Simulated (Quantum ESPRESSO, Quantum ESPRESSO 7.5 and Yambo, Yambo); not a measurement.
**A GW chain in Yambo: BiSCl (1T monolayer (Janus))**

How does a plane-wave GW calculation on BiSCl (1T monolayer (Janus)) run from the first input to the gap?

Main program and level: Quantum ESPRESSO 7.5 and Yambo 5.3.0; PBE and many-body steps on it, plane waves.

Most raw output is cut from this account.

## (1) The structure

The cell holds 3 atoms: 1 Bi, 1 S and 1 Cl. Cell: a = 4.067 Å, b = 4.067 Å, c = 15.000 Å, α = 90.0°, β = 90.0°, γ = 120.0°. Vacuum lies along c.

The structure was relaxed with PBE. The runs that relaxed it are not among those shown.

## (2) Ground state

This step: Quantum ESPRESSO 7.5; DFT, PBE with spin-orbit coupling, plane waves, norm-conserving pseudopotentials.

The ground-state density comes first.

The input, pw.in:

```
&control
  calculation = 'scf'
  prefix = 'x'
  outdir = 'o'
  pseudo_dir = 'pseudo'
/
&system
  ibrav = 0
  nat = 3
  ntyp = 3
  ecutwfc = 76.0
  nbnd = 46
  force_symmorphic = .true.
  noncolin = .true.
  lspinorb = .true.
/
&electrons
  conv_thr = 1e-10
  electron_maxstep = 80
  mixing_beta = 0.5
/
ATOMIC_SPECIES
  Bi 208.98 Bi.upf
  S 32.06 S.upf
  Cl 35.45 Cl.upf
CELL_PARAMETERS angstrom
  4.0666786881 -0.0000000000 0.0000000000
  -2.0333393440 3.5218470529 0.0000000000
  0.0000000000 0.0000000000 15.0000000000
ATOMIC_POSITIONS crystal
  Bi 0.0000000000 0.0000000000 0.5075045682
  S 0.3333333333 0.6666666667 0.6025945724
  Cl 0.6666666667 0.3333333333 0.3899008594
K_POINTS automatic
  9 9 1 0 0 0
```

Run with:

```console
$ OMP_NUM_THREADS=1 mpirun -n 4 pw.x -nk 4 -in pw.in > pw.out
```

It took 71 s on 4 MPI ranks of Intel Xeon 6975P-C (Granite Rapids), shared host; peak memory 1.7 GiB.

This step gave:

```
total energy               : -7075.0042 eV
gap                        : 1.268 eV
k of the valence top       : 0.1111, 0.1111, 0
k of the conduction bottom : 0, 0, 0
least direct gap           : 1.518 eV
```

The gap is indirect, with the least direct gap 0.25 eV higher.

## (3) Bands along the symmetry lines

Levels along a band path, at the cheap level, show where the edges lie and whether the meshes to come will hold them.

The input, pw.in:

```
&control
  calculation = 'bands'
  prefix = 'x'
  outdir = 'o'
  pseudo_dir = 'pseudo'
/
&system
  ibrav = 0
  nat = 3
  ntyp = 3
  ecutwfc = 76.0
  nbnd = 48
  force_symmorphic = .true.
  noncolin = .true.
  lspinorb = .true.
/
&electrons
  conv_thr = 1e-9
  electron_maxstep = 80
  diago_full_acc = .true.
  diago_thr_init = 5e-6
/
ATOMIC_SPECIES
  Bi 208.98 Bi.upf
  S 32.06 S.upf
  Cl 35.45 Cl.upf
CELL_PARAMETERS angstrom
  4.0666786881 -0.0000000000 0.0000000000
  -2.0333393440 3.5218470529 0.0000000000
  0.0000000000 0.0000000000 15.0000000000
ATOMIC_POSITIONS crystal
  Bi 0.0000000000 0.0000000000 0.5075045682
  S 0.3333333333 0.6666666667 0.6025945724
  Cl 0.6666666667 0.3333333333 0.3899008594
K_POINTS crystal
  25
  0.00000000 0.00000000 0.00000000 1
  0.06250000 0.00000000 0.00000000 1
  0.12500000 0.00000000 0.00000000 1
  0.18750000 0.00000000 0.00000000 1
  0.25000000 0.00000000 0.00000000 1
  0.31250000 0.00000000 0.00000000 1
  0.37500000 0.00000000 0.00000000 1
  0.43750000 0.00000000 0.00000000 1
  0.50000000 0.00000000 0.00000000 1
  0.47916667 0.04166667 0.00000000 1
  0.45833333 0.08333333 0.00000000 1
  0.43750000 0.12500000 0.00000000 1
  0.41666666 0.16666666 0.00000000 1
  0.39583333 0.20833333 0.00000000 1
  0.37500000 0.25000000 0.00000000 1
  0.35416666 0.29166666 0.00000000 1
  0.33333333 0.33333333 0.00000000 1
  0.29166666 0.29166666 0.00000000 1
  0.25000000 0.25000000 0.00000000 1
  0.20833333 0.20833333 0.00000000 1
  0.16666666 0.16666666 0.00000000 1
  0.12500000 0.12500000 0.00000000 1
  0.08333333 0.08333333 0.00000000 1
  0.04166667 0.04166667 0.00000000 1
  0.00000000 0.00000000 0.00000000 1
```

Wall time 41 s (4 MPI ranks); peak memory 1.1 GiB; 2.7 min of CPU time.

This step gave:

```yaml
gap: 1.271 eV
k_of_the_valence_top: 0.125, 0.125, 0
k_of_the_conduction_bottom: 0, 0, 0
least_direct_gap: 1.442 eV
```

The gap is 1.271 eV, +0.002 eV from the run before at this level.

The electronic bands at the labelled points (eV, zero at the top of the highest filled band):

```csv
point,band 33,band 34,band 35,band 36,band 37,band 38,band 39,band 40
Γ,-0.86,-0.86,-0.30,-0.30,1.27,1.27,3.14,3.14
halfway,-1.09,-1.08,-0.19,-0.11,2.15,2.17,3.79,3.90
M,-1.17,-1.17,-0.67,-0.67,2.48,2.48,4.19,4.19
halfway,-1.15,-1.11,-0.39,-0.35,2.81,2.99,4.22,4.36
K,-1.15,-1.09,-0.25,-0.25,3.06,3.25,4.31,4.76
halfway,-1.15,-1.11,-0.10,-0.05,2.33,2.59,3.90,3.96
Γ,-0.86,-0.86,-0.30,-0.30,1.27,1.27,3.14,3.14
```

## (4) Empty states on the mesh, 6×6×1 mesh, 268 bands

The sums over transitions need many empty states on a uniform mesh; this step solves for them.

The input, pw.in:

```
&control
  calculation = 'nscf'
  prefix = 'x'
  outdir = 'o'
  pseudo_dir = 'pseudo'
/
&system
  ibrav = 0
  nat = 3
  ntyp = 3
  ecutwfc = 76.0
  nbnd = 268
  force_symmorphic = .true.
  noncolin = .true.
  lspinorb = .true.
/
&electrons
  conv_thr = 1e-9
  electron_maxstep = 80
  diago_full_acc = .true.
  diago_thr_init = 5e-6
/
ATOMIC_SPECIES
  Bi 208.98 Bi.upf
  S 32.06 S.upf
  Cl 35.45 Cl.upf
CELL_PARAMETERS angstrom
  4.0666786881 -0.0000000000 0.0000000000
  -2.0333393440 3.5218470529 0.0000000000
  0.0000000000 0.0000000000 15.0000000000
ATOMIC_POSITIONS crystal
  Bi 0.0000000000 0.0000000000 0.5075045682
  S 0.3333333333 0.6666666667 0.6025945724
  Cl 0.6666666667 0.3333333333 0.3899008594
K_POINTS automatic
  6 6 1 0 0 0
```

Run time: 2.6 min. Hardware: 4 MPI ranks; peak memory 3.3 GiB; 10 min of CPU time.

Numbers from this step:

* gap: 1.299 eV
* k of the valence top: 0, 0.1667, 0
* k of the conduction bottom: 0, 0, 0
* least direct gap: 1.575 eV
* k points computed: 7
* lowest point of the top converged band, above the valence top: 38.33 eV

On this mesh the gap is 1.299 eV. The earlier step found 1.268 eV, so this mesh misses an edge.

## (5) Conversion and set-up

This step: Yambo 5.3.0; conversion and set-up on PBE with spin-orbit coupling, plane waves, norm-conserving pseudopotentials.

The states are converted to the many-body program's format and the q mesh is built.

Run with:

```console
$ (cd o/x.save; p2y > p2y.log; mv SAVE ../..); yambo > setup.log
```

## (6) Screening and self-energy, 6×6×1 mesh, 268 bands, screening to 108.8 eV

G0W0 replaces the xc potential by the self-energy, built once from these orbitals. Only a window of levels is corrected, while the sums run over the empty bands that the input names.

This step: G0W0 on PBE with spin-orbit coupling, plane waves, norm-conserving pseudopotentials.

The input, gw3.in:

```
HF_and_locXC
gw0
dyson
ppa
em1d
rim_cut
rim_w
RandQpts= 3000000
RandGvec= 100 RL
CUTGeo= "slab z"
RandGvecW= 9 RL
EXXRLvcs= 76 Ry
VXCRLvcs= 304 Ry
Chimod= "HARTREE"
% BndsRnXp
 1 | 268 |
%
NGsBlkXp= 8 Ry
% LongDrXp
 1 | 1 | 0 |
%
% GbndRnge
 1 | 268 |
%
DysSolver= "n"
ExtendOut
PPAPntXp= 27.21138 eV
% QPkrange
 2 | 2 | 33 | 40 |
 1 | 1 | 33 | 40 |
%
```

Run with:

```console
$ OMP_NUM_THREADS=1 mpirun -n 4 yambo -F gw3.in -J gw3 -C gw3 > gw3.log
```

This step gave:

| Item | Value |
| --- | --- |
| G0W0 gap on the points computed | 2.601 eV |
| starting gap on the mesh | 1.299 eV |
| k of the valence top | 0, 0.1667, 0 |
| k of the conduction bottom | 0, 0, 0 |
| least direct G0W0 gap on the computed points | 2.924 eV |
| Z at the valence top | 0.7537 |
| Z at the conduction bottom | 0.7814 |

The gap on the mesh goes from 1.30 eV to 2.60 eV, a correction of +1.30 eV. The start differs from the 1.27 eV found before because the two sample other k points.

Limits: finite bands, cutoff and mesh. v1 is the top filled band, c1 the lowest empty one. The levels before and after the correction (eV, zero at the valence-band top of each column):

|  | conduction bottom | valence top |
| --- | --- | --- |
| Kohn-Sham | 1.30 | 0.00 |
| G0W0 | 2.60 | 0.00 |

```
                    level  energy (eV)
Kohn-Sham            Γ v3       -0.829
Kohn-Sham         Γ v2-v1       -0.276
Kohn-Sham         Γ c1-c2        1.299
Kohn-Sham            Γ c3        3.171
Kohn-Sham  (0 0.167 0) v3       -0.992
Kohn-Sham  (0 0.167 0) v2       -0.010
Kohn-Sham  (0 0.167 0) v1        0.000
Kohn-Sham  (0 0.167 0) c1        1.784
Kohn-Sham  (0 0.167 0) c2        1.977
Kohn-Sham  (0 0.167 0) c3        3.508
     G0W0            Γ v3       -0.842
     G0W0         Γ v2-v1       -0.323
     G0W0         Γ c1-c2        2.601
     G0W0            Γ c3        4.553
     G0W0  (0 0.167 0) v3       -1.084
     G0W0  (0 0.167 0) v2        0.000
     G0W0  (0 0.167 0) v1       -0.007
     G0W0  (0 0.167 0) c1        3.159
     G0W0  (0 0.167 0) c2        3.368
     G0W0  (0 0.167 0) c3        4.882
```

## (7) Where the time went

Times are wall times on the hardware named with each run, good to a factor of about two.

```
                          step     time  memory (GiB)
                  ground state     71 s           1.7
bands along the symmetry lines     41 s           1.1
      empty states on the mesh  2.6 min           3.3
```

## (8) Outcome

* PBE gap: 1.27 eV, indirect
* G0W0 gap on the mesh: 2.60 eV
* G0W0 gap over the zone (rigid shift): 2.57 eV
* GW settings: 6×6×1 mesh, 268 bands, screening to 108.8 eV, Godby-Needs plasmon pole
* known limits: not at the basis limit

In words: G0W0 moves the gap on the mesh from 1.30 eV to 2.60 eV (+1.30 eV), with Z of 0.75 and 0.78 at the edges. The mesh misses the band edges by 0.03 eV in all; a rigid shift gives 2.57 eV for the zone. Only 2 of the mesh's irreducible points were corrected, so a valley elsewhere could overtake. The dearest step here is «screening and self-energy». Bands and cutoff are finite, so the gap is not at the basis limit. The miss can reach some tenths of an eV and take either sign; the mesh is an error of its own. In the G0W0 run levels were corrected at 2 k points alone, so a gap called «on the mesh» is the least over those, and an edge elsewhere would be missed.

[Paths, hosts, dates, memory and timing lines, banners, echoed tables and standing remarks are left out of the program output.]

[Logs are printed without paths, hosts, clocks, repeated set-up lines and the standing remarks that a program may print on its own settings, such as how far it seeks lower states.]

[Runs of the session that timed out or met a known fault of the program may be left out.]

[Hosts, paths, dates, database ids (printed as entryN), source tags and the programs' standing remarks are cut or masked in the printed files.]
